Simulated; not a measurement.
# Random alloy of the zinc-blende GaP-InP line, x = 0.125 (64 atoms): geometry optimisation

Wanted: the relaxed structure of random alloy of the zinc-blende GaP-InP line, x = 0.125 (64 atoms) and its electronic structure.

Calculated with an electronic-structure code; Kohn-Sham DFT, PBE, PAW (set soft_2), plane waves.

Most raw output is cut from this account.

## (1) Set-up

The cell holds 64 atoms: 28 Ga, 32 P and 4 In. Its edges and angles: a = 11.133 Å, b = 11.133 Å, c = 11.133 Å, α = 90.0°, β = 90.0°, γ = 90.0°. It derives from GaP (zinc-blende GaP-InP) and InP, repeated 2×2×2. Zinc-blende GaP-InP: 64 atoms, 4 of 32 Ga sites given to In at random, cell and internal coordinates interpolated linearly between the end members (Vegard's rule); not relaxed, displaced by a Gaussian of 0.02 Å. Lattice constants are starting values near those of PBE.

Before any run, some limits are plain. The host structure and its lattice constant were typed by rule, without a check against the phase diagram. Only the Γ point is sampled in the main run, in a cell whose shortest periodic width is 11 Å.

## (2) Single point at the start

A single point comes first, to see the forces before anything moves.

input.yaml reads:

```yaml
crystal:
  lattice:
    - [11.1325, 0.0, 0.0]
    - [0.0, 11.1325, 0.0]
    - [0.0, 0.0, 11.1325]
  atoms:
    - { symbol: Ga, position: [0.00292, 0.9989, 0.99905] }
    - { symbol: P, position: [0.12307, 0.12655, 0.12087] }
    - { symbol: Ga, position: [0.00313, 0.24863, 0.25057] }
    - { symbol: P, position: [0.12455, 0.37763, 0.3713] }
    - { symbol: Ga, position: [0.24942, 0.99931, 0.25204] }
    - { symbol: P, position: [0.37302, 0.12469, 0.37342] }
    - { symbol: Ga, position: [0.25008, 0.25105, 0.99802] }
    - { symbol: P, position: [0.37706, 0.37662, 0.1259] }
[... 52 atom lines left out ...]
    - { symbol: Ga, position: [0.74771, 0.50056, 0.7509] }
    - { symbol: P, position: [0.87732, 0.6248, 0.87389] }
    - { symbol: Ga, position: [0.75101, 0.75043, 0.5005] }
    - { symbol: P, position: [0.87487, 0.87708, 0.62566] }
kpoints:
  mp_grid: { grid: [1, 1, 1] }
hamiltonian:
  xc: pbe
scf:
  occupations: { method: fermi_dirac, width: 0.025 }
output:
  forces: true
```

The run is started by

```bash
$ dft run input.yaml --threads 4 --pin off --max-ram 8192MiB --backend cpu --events-out ev --progress --plain --runs-dir out
```

Wall time 19 s (4 threads of Arm Neoverse V1, shared host); peak memory 1.6 GiB; 70 s of CPU time.

The run gave:

* free energy: -152516.4378 eV
* free energy per atom: -2383.0693 eV/atom
* SCF cycles: 9
* r.m.s. force component: 0.5114 eV/Å
* longest force: 2.577 eV/Å
* Fermi energy: 7.39 eV

The r.m.s. force component of 0.51 eV/Å sets the starting point.

Length of the force by element:

```csv
element,coordination,atoms,mean length of the force (eV/Å),spread,least,most
Ga,all,28,0.322,0.152,0.161,0.730
In,all,4,0.434,0.209,0.149,0.702
P,all,32,0.963,0.708,0.119,2.58
```

## (3) Cell and atoms relaxed

The cell is relaxed with the atoms, since the starting lattice needn't suit this functional.

input.yaml, as its differences from that of step 2:

```diff
@@ -15 +15,5 @@
   forces: true
+relax:
+  f_tol: 0.04
+  max_steps: 150
+  cell: {}
```

Wall time 77 s (4 threads); peak memory 1.6 GiB; 4.8 min of CPU time.

Step by step:

```csv
step,energy less that of the first step (eV),largest force component (eV/Å),pressure (GPa),volume (Å³)
1,0.0000,2.5490,0.76,1379.68
2,-1.8823,0.2228,-0.38,1389.39
3,-1.9537,0.0533,0.10,1380.45
4,-1.9575,0.0042,0.00,1382.19
5*,-1.9575,0.0042,0.00,1382.19
```

Relaxation steps marked * repeat the geometry before them on a plane-wave basis chosen anew for their cell, so energy and pressure can jump there.

```csv
cell as run,before,after,change
a (Å),11.133,11.134,+0.0 %
b (Å),11.133,11.143,+0.1 %
c (Å),11.133,11.141,+0.1 %
γ (°),90.00,89.98,-0.0 %
volume (Å³/atom),21.56,21.60,+0.2 %
```

The atoms that moved most (Å, as changes of fractional coordinates times the final cell):

```csv
atom,dx,dy,dz,length
P16,0.015,0.001,-0.210,0.211
P4,-0.090,-0.105,0.109,0.176
P14,-0.099,-0.090,0.095,0.164
P26,-0.034,0.110,-0.098,0.151
P8,0.046,-0.092,-0.104,0.147
P38,0.068,-0.112,-0.066,0.147
P18,-0.067,0.102,-0.069,0.141
P44,0.077,0.085,0.080,0.140
```

The relaxation changed the energy by -30.6 meV/atom, and atoms moved by 0.08 Å r.m.s., 0.21 Å at most.

## (4) Distances and neighbours after relaxation

Bonds before and after, by the cutoffs listed below:

```csv
pair,bonds before,bonds after,mean before (Å),mean after (Å),spread before (Å),spread after (Å)
P-Ga,112,112,2.410,2.394,0.027,0.012
P-In,16,16,2.412,2.542,0.022,0.008
```

Density 4.09 g/cm³, 21.60 Å³ an atom.

g(r), total and by pair (bins of 0.2 Å):

```csv
r (Å),total,P-P,P-Ga,P-In,Ga-Ga,Ga-In,In-In
2.30,3.76,0.00,8.60,0.00,0.00,0.00,0.00
2.50,2.18,0.00,3.44,10.80,0.00,0.00,0.00
2.70,0.00,0.00,0.00,0.00,0.00,0.00,0.00
2.90,0.00,0.00,0.00,0.00,0.00,0.00,0.00
3.10,0.00,0.00,0.00,0.00,0.00,0.00,0.00
3.30,0.00,0.00,0.00,0.00,0.00,0.00,0.00
3.50,0.00,0.00,0.00,0.00,0.00,0.00,0.00
3.70,0.00,0.00,0.00,0.00,0.00,0.00,0.00
3.90,6.11,11.81,0.00,0.00,13.11,11.25,8.70
4.10,0.54,1.50,0.00,0.00,0.17,2.42,0.00
4.30,0.00,0.00,0.00,0.00,0.00,0.00,0.00
4.50,2.04,0.00,4.14,3.53,0.00,0.00,0.00
4.70,2.76,0.00,5.42,6.17,0.00,0.00,0.00
4.90,0.05,0.00,0.11,0.00,0.00,0.00,0.00
5.10,0.00,0.00,0.00,0.00,0.00,0.00,0.00
5.30,0.01,0.04,0.00,0.00,0.00,0.00,0.00
5.50,1.17,2.35,0.00,0.00,2.32,2.23,4.42
5.70,0.48,0.94,0.00,0.00,1.01,0.93,0.00
5.90,0.35,0.00,0.80,0.00,0.00,0.00,0.00
6.10,2.17,0.00,4.23,5.11,0.00,0.00,0.00
6.30,0.28,0.00,0.58,0.44,0.00,0.00,0.00
6.50,0.01,0.03,0.00,0.00,0.00,0.00,0.00
6.70,1.58,3.27,0.00,0.00,3.24,2.46,1.50
6.90,2.81,5.42,0.00,0.00,5.60,6.40,7.35
7.10,0.68,0.15,1.33,1.00,0.00,0.00,0.00
7.30,1.98,0.00,3.93,4.22,0.00,0.00,0.00
7.50,0.00,0.00,0.01,0.00,0.00,0.00,0.00
7.70,0.22,0.76,0.00,0.00,0.16,0.08,0.00
```

Bonds by pair of elements; cutoffs follow the first minimum of g(r), held within bounds set by covalent radii, and pairs that aren't listed don't count as bonded:

```csv
pair A-B,cutoff (Å),bonds,mean length (Å),spread (Å),shortest (Å),B about A,A about B
P-Ga,2.83,112,2.39,0.012,2.36,3.5,4
P-In,2.93,16,2.54,0.008,2.52,0.5,4
```

How many atoms have how many bonded neighbours:

```csv
element,mean,4
Ga,4,28
In,4,4
P,4,32
```

Bond angles, per cent of each kind in bins of 5°:

```csv
angle (°),P-Ga-P,Ga-P-Ga,Ga-P-In,P-In-P
105–110,57.1,54.1,97.7,54.2
110–115,42.9,43.8,2.3,45.8
115–120,0.0,2.1,0.0,0.0
```

Bond angles (no mean is given where the spread exceeds 20°):

```csv
angle,count,mean (°),spread (°)
P-Ga-P,168,110,1.6
Ga-P-Ga,146,110,1.6
Ga-P-In,44,107,1.2
P-In-P,24,110,1.5
In-P-In,2,104,0.3
```

Rings of the network by King's shortest-path rule, up to 12 atoms, one path for each pair of neighbours; H, halogens, alkali and alkaline-earth atoms are left out, and the last column divides by all other atoms, bonded or not:

```csv
ring size (atoms),rings,per network atom
6,128,2
```

By these cutoffs all Ga atoms have 4, all In atoms have 4 and all P atoms have 4 bonded neighbours. The P-Ga-P angle averages 110° with a spread of 1.6°. All rings counted have 6 atoms.

## (5) Single point at the relaxed geometry

The electronic structure is read at the final geometry, in a run of its own.

input.yaml reads:

```yaml
crystal:
  lattice:
    - [11.13402, 0.00173, 0.00083]
    - [0.00173, 11.14304, 1.0e-05]
    - [0.00083, 1.0e-05, 11.14066]
  atoms:
    - { symbol: Ga, position: [0.99975, 0.99998, 0.99983] }
    - { symbol: P, position: [0.12465, 0.12332, 0.12624] }
    - { symbol: Ga, position: [0.99974, 0.24748, 0.24863] }
    - { symbol: P, position: [0.11647, 0.36819, 0.38109] }
    [... 54 atom lines left out ...]
    - { symbol: Ga, position: [0.50222, 0.75212, 0.75084] }
    - { symbol: P, position: [0.62591, 0.87518, 0.87661] }
    - { symbol: Ga, position: [0.75279, 0.50497, 0.75268] }
    - { symbol: P, position: [0.87584, 0.62796, 0.87558] }
    - { symbol: Ga, position: [0.75027, 0.75026, 0.50002] }
    - { symbol: P, position: [0.87523, 0.87523, 0.62452] }
kpoints:
  mp_grid: { grid: [1, 1, 1] }
hamiltonian:
  xc: pbe
scf:
  occupations: { method: fermi_dirac, width: 0.025 }
output:
  forces: true
  stress: true
  populations: true
  dos:
    method: { smearing: { sigma: 0.08 } }
    de: 0.05
    projected: { site_lists: { Ga: [Ga], In: [In], P: [P] } }
  eigenvalues: true
  write_density: true
  write_potential: true
  volumetric_format: npy
```

Elapsed: 28 s, on 4 threads; peak memory 1.6 GiB; 1.8 min of CPU time.

Numbers from this run:

```
free energy                                      : -152518.3953 eV
free energy per atom                             : -2383.0999 eV/atom
SCF cycles                                       : 8
pressure                                         : 0.002813 GPa
r.m.s. force component                           : 0.00137 eV/Å
longest force                                    : 0.00474 eV/Å
Fermi energy                                     : 7.35 eV
gap (highest filled to lowest empty level) : 1.279 eV
spilling of the projection                       : 0.00259
```

Löwdin charges by element (they lack the spilled electrons, 0.023 e an atom on average):

```csv
element,coordination,atoms,mean charge (e),spread,least,most
Ga,all,28,0.077,0.0051,0.068,0.0858
In,all,4,0.324,0.002,0.321,0.326
P,all,32,-0.0612,0.0373,-0.155,-0.0274
```

Charge against the make-up of the first shell:

```csv
In neighbours of P,atoms,mean charge (e)
0,18,-0.031
1,12,-0.091
2,2,-0.154
```

Density of states as counts of states in windows of 1 eV (from the Fermi level), total and the larger projections:

```csv
from (eV),to (eV),total,P p,Ga p,Ga s,P s
-10,-9,12.7,0.0,3.3,0.0,8.4
-9,-8,0.0,0.0,0.0,0.0,0.0
-8,-7,15.9,7.0,0.8,7.6,0.1
-7,-6,13.6,6.0,1.2,4.7,0.6
-6,-5,20.5,8.7,2.1,5.3,2.5
-5,-4,18.3,9.6,2.6,2.9,2.3
-4,-3,53.6,32.5,16.6,1.0,0.4
-3,-2,24.0,16.9,6.1,0.0,0.0
-2,-1,40.1,30.1,8.0,0.0,0.0
-1,0,6.0,5.3,0.5,0.0,0.0
0,1,10.6,0.8,2.0,3.5,3.3
1,2,23.4,4.9,7.1,4.5,2.1
2,3,34.5,8.3,9.1,5.6,4.8
3,4,26.8,8.5,8.9,2.7,0.3
```

Between -16 and -10 eV lie 371 more states.

The levels nearest the highest filled one (over half full), pooled over k-points and spins:

```csv
level less the highest filled one (eV),occupation
-0.935,2
-0.922,2
-0.877,2
-0.0131,2
-0.0096,2
0,2
1.28,0
1.42,0
1.47,0
1.50,0
1.54,0
1.69,0
```

Valence density in the ac plane at fractional y = 0.245, with atoms of Ga and In within 0.2 Å of it. It is the smooth field of the valence electrons, not physical close to the nuclei.

Ten steps, logarithmic in the rise over the least value, from '0' (0 e/Å³) to '9' (31 e/Å³), each cell a mean:
```
0000014774100000000012586210000
0000011221100000000001222110000
0000000000000000000000000000000
1110000000000112110000000000111
5310000000001245531000000000124
9621000000001367752000000000148
8521000000001256641000000000136
2111000000000123321000000000012
0000000000000001100000000000000
0000011111000000000001111100000
0000012442100000000012454210000
0000015995100000000013676410000
0000014884100000000013576310000
0000011221100000000001333210000
0000000000000000000000111000000
1110000000000111110000000000011
4310000000001124421000000000124
9621000000001269841000000000148
8521000000000258731000000000137
2211000000000123211000000000112
0000000000000001000000000000000
0000011111100000000011111100000
0000013552100000000011354210000
0000015995100000000012798310000
```
Columns run along a (11.1 Å), rows up along c (11.1 Å). Atoms in or near the plane, at fractional coordinates: Ga at (0.00, 0.25), Ga at (0.25, 0.00), Ga at (0.00, 0.75), Ga at (0.25, 0.50), Ga at (0.50, 0.25), Ga at (0.75, 0.00), In at (0.50, 0.75), In at (0.75, 0.50).

Electrostatic potential energy in the ac plane at fractional y = 0.245, with atoms of Ga and In within 0.2 Å of it. With pseudopotentials it is smooth inside the atoms' cores, unlike the true potential.

Ten even steps from '0' (-21 eV) to '9' (11 eV), each cell a mean:
```
9999852112689999999983111379999
9999985446899999999987534689999
9999998888999999999999888999999
6789999999999865578999999999886
1258999999998400026899999999742
1137999999997100004899999998621
1148999999997200005899999999621
4578999999998631257999999999864
8899999999999887889999999999998
9999988778899999999998656789999
9999873223799999999984000379999
9999841111589999999960000058999
9999852112589999999971000068999
9999975335899999999985212589999
9999998888999999999998877899999
7789999999999877789999999999987
2368999999998632247999999999742
1137999999998411126899999998621
1148999999998411126899999999621
3478999999998743368999999999864
8899999999999988889999999999988
9999987667899999999998767899999
9999863223789999999985212489999
9999841111589999999973111279999
```
Columns run along a (11.1 Å; values clipped at the 3rd and 97th percentile), rows up along c (11.1 Å). Atoms in or near the plane, at fractional coordinates: Ga at (0.00, 0.25), Ga at (0.25, 0.00), Ga at (0.00, 0.75), Ga at (0.25, 0.50), Ga at (0.50, 0.25), Ga at (0.75, 0.00), In at (0.50, 0.75), In at (0.75, 0.50).

Mean Löwdin charges: Ga +0.08, In +0.32, P -0.06 e. Charges this small depend on the projection, at times even in sign. The charge on P changes by -0.061 e for each In neighbour that takes the place of another kind, on average.

The surroundings of In43, one of the 4 In atoms, nearest first, numbered as they follow in the input and with coordinates relative to it.

```csv
atom,x,y,z,distance (Å),bonds,Löwdin charge (e)
In43,0.00,0.00,0.00,0.00,4,0.32
P42,1.40,-1.54,-1.42,2.52,4,-0.15
P16,-1.39,1.41,-1.58,2.54,4,-0.16
P14,-1.48,-1.47,1.45,2.54,4,-0.09
P44,1.49,1.49,1.44,2.55,4,-0.09
Ga33,0.00,-2.79,2.79,3.95,4,0.08
Ga7,-2.81,-0.04,2.79,3.96,4,0.07
Ga39,2.81,0.02,2.79,3.96,4,0.08
```

The column of bonds counts only the pairs P-Ga within 2.83 Å, P-In within 2.93 Å; other neighbours, such as metal atoms beside each other in a compound, aren't counted, and periodic images can show an atom twice.

## (6) K-mesh 2×2×2

A denser mesh tests the sampling of the Brillouin zone.

input.yaml, as its differences from that of step 5:

```diff
@@ -8,3 +8,3 @@
 kpoints:
-  mp_grid: { grid: [1, 1, 1] }
+  mp_grid: { grid: [2, 2, 2] }
 hamiltonian:
@@ -22,4 +22 @@
   eigenvalues: true
-  write_density: true
-  write_potential: true
-  volumetric_format: npy
```

Run time: 4.1 min. Hardware: 4 threads; peak memory 5.8 GiB.

The program notes that it cut back its work space to fit the memory limit.

Geometry and reference: those of the single point at the relaxed geometry.

Forces differ from those of the single point at the relaxed geometry by 7.6 meV/Å r.m.s.; the energy by -72 meV/atom, the pressure by -0.31 GPa and the gap by +0.013 eV. It took 4.1 min and 8 cycles; the reference's time can't be set against it, since the two runs asked for unlike analyses.

## (7) Functional HSE06

HSE06 mixes in a quarter of exact exchange at short range, which counters self-interaction, at a higher cost.

This step: Kohn-Sham DFT, HSE06, PAW (set soft_2), plane waves.

input.yaml, as its differences from that of step 6:

```diff
@@ -8,5 +8,5 @@
 kpoints:
-  mp_grid: { grid: [2, 2, 2] }
+  mp_grid: { grid: [1, 1, 1] }
 hamiltonian:
-  xc: pbe
+  xc: hse06
 scf:
```

It took 7.4 min on 4 threads; peak memory 3.8 GiB.

The program notes that the exchange threshold is loose for the stress and the SCF threshold is loose for the stress.

Geometry and reference: those of the single point at the relaxed geometry.

Forces differ from those of the single point at the relaxed geometry by 16 meV/Å r.m.s.; the pressure by -1.9 GPa and the gap by +0.94 eV. It took 7.4 min and 23 cycles; the reference's time can't be set against it, since the two runs asked for unlike analyses.

Read from the output:

```yaml
free_energy: -152566.2352 eV
free_energy_per_atom: -2383.8474 eV/atom
scf_cycles: 23
pressure: -1.865 GPa
r_m_s_force_component: 0.01561 eV/Å
longest_force: 0.07339 eV/Å
fermi_energy: 7.36 eV
spacing_of_highest_filled_and_lowest_empty_level: 2.217 eV
spilling_of_the_projection: 0.00265
```

Löwdin charges by element (they lack the spilled electrons, 0.024 e an atom on average):

```csv
element,coordination,atoms,mean charge (e),spread,least,most
Ga,all,28,0.121,0.005,0.112,0.129
In,all,4,0.362,0.002,0.36,0.365
P,all,32,-0.103,0.037,-0.197,-0.0697
```

Charge against the make-up of the first shell:

```csv
In neighbours of P,atoms,mean charge (e)
0,18,-0.073
1,12,-0.133
2,2,-0.195
```

States in the cell by windows of 1 eV, zero at the Fermi level; the larger projections on atomic orbitals stand beside the total:

```csv
from (eV),to (eV),total,P p,Ga p,Ga s,P s
-10,-9,0.0,0.0,0.0,0.0,0.0
-9,-8,17.2,8.0,1.1,7.6,0.2
-8,-7,9.1,4.2,0.5,3.2,0.2
-7,-6,23.7,10.6,2.5,6.0,2.7
-6,-5,5.5,2.7,0.3,1.3,1.0
-5,-4,54.7,32.4,15.3,2.3,1.6
-4,-3,12.3,8.2,3.5,0.0,0.0
-3,-2,63.3,46.6,13.8,0.0,0.0
-2,-1,6.2,5.4,0.5,0.0,0.0
-1,0,0.1,0.0,0.0,0.0,0.0
0,1,0.1,0.0,0.0,0.1,0.0
1,2,33.2,5.0,9.1,7.7,5.4
2,3,24.3,5.4,7.3,4.3,2.6
3,4,18.4,3.3,6.5,1.7,2.4
4,5,40.0,12.9,12.5,4.0,0.1
```

Between -19 and -10 eV lie 384 more states.

The levels nearest the highest filled one (over half full), pooled over k-points and spins:

```csv
level less the highest filled one (eV),occupation
-1.01,2
-0.996,2
-0.947,2
-0.0137,2
-0.0101,2
0,2
2.22,0
2.26,0
2.32,0
2.34,0
2.35,0
2.36,0
```

## (8) Functional r2SCAN (500 eV)

The meta-GGA r2SCAN uses the kinetic energy density as well as the density and its gradient. Besides, the cutoff goes from 420 to 500 eV.

This step: Kohn-Sham DFT, r2SCAN, PAW (set soft_2), plane waves.

input.yaml, as its differences from that of step 7:

```diff
@@ -10,3 +10,3 @@
 hamiltonian:
-  xc: hse06
+  xc: r2scan
 scf:
```

It took 70 s on 4 threads; peak memory 4.1 GiB.

Geometry and reference: those of the single point at the relaxed geometry.

Forces differ from those of the single point at the relaxed geometry by 8.0 meV/Å r.m.s.; the pressure by -2.3 GPa and the gap by +0.45 eV. It took 70 s and 9 cycles; the reference's time can't be set against it, since the two runs asked for unlike analyses.

## (9) Functional PBEsol

PBEsol restores the gradient expansion of exchange for slowly varying densities and usually gives shorter bonds in solids than PBE.

This step: Kohn-Sham DFT, PBEsol, PAW (set soft_2), plane waves.

input.yaml, as its differences from that of step 8:

```diff
@@ -10,3 +10,3 @@
 hamiltonian:
-  xc: r2scan
+  xc: pbesol
 scf:
```

Run time: 26 s. Hardware: 4 threads; peak memory 1.7 GiB.

Geometry and reference: those of the single point at the relaxed geometry.

Forces differ from those of the single point at the relaxed geometry by 4.3 meV/Å r.m.s.; the pressure by -2.8 GPa and the gap by -0.084 eV.

## (10) All settings compared

Differences are against the single point at the relaxed geometry (Kohn-Sham DFT, PBE, PAW (set soft_2), plane waves), whose r.m.s. force component is 0.00137 eV/Å. Energies are set beside the reference only for runs with its functional, potentials and electron count. Times are for 4 threads of Arm Neoverse V1, shared host. The reference's time includes grids, which some other runs skip.

```csv
run,"Δ force, r.m.s. (meV/Å)",Δ energy (meV/atom),Δ pressure (GPa),Δ gap (eV),cycles,time,host memory (GiB)
reference,-,-,-,-,8,28 s,1.6
k-mesh 2×2×2,7.59,-72.2,-0.307,0.0132,8,4.1 min,5.8
functional HSE06,15.7,-,-1.87,0.938,23,7.4 min,3.8
functional r2SCAN (500 eV),8.00,-,-2.31,0.455,9,70 s,4.1
functional PBEsol,4.32,-,-2.82,-0.0841,8,26 s,1.7
```

## (11) Summary of results

| Property | Result |
| --- | --- |
| energy change in the relaxation | -30.59 meV/atom |
| r.m.s. displacement | 0.08 Å |
| largest displacement | 0.211 Å |
| free energy per atom | -2383.0999 eV/atom |
| density | 4.088 g/cm³ |
| pressure | 0.002813 GPa |
| r.m.s. force component | 0.00137 eV/Å |
| gap (highest filled to lowest empty level) | 1.279 eV |
| wall time of the 7 DFT runs | 15 min |

In words: Relaxation lowers the energy by 30.6 meV/atom and moves atoms by 0.08 Å r.m.s.; the r.m.s. force component goes from 0.51 to 0.0014 eV/Å. Displacements are taken in the final cell, so they leave out its strain. By the final cutoffs no bond was broken or made. The cell grew by 0.2 % in volume. From the first step to the last the energy fell by 1.957 eV, across changes of basis, and the largest move was 0.21 Å (P16). The P-In bonds change most in mean length: from 2.412 Å (spread 0.022) to 2.542 Å (spread 0.008). With the cutoffs above, all Ga atoms have 4, all In atoms have 4 and all P atoms have 4 bonded neighbours. The highest filled and lowest empty levels differ by 1.28 eV (at Γ alone); a semilocal functional tends to put such gaps too low.

Among the changes of functional, dispersion, potentials or spin set against this reference, functional HSE06 moves the forces most, by 16 meV/Å r.m.s. The gap changes by +0.94 eV with HSE06.

[Logs are printed without paths, hosts, clocks, repeated set-up lines and the standing remarks that a program may print on its own settings, such as how far it seeks lower states.]

[Hosts, paths, dates, database ids (printed as entryN), source tags and the programs' standing remarks are cut or masked in the printed files.]
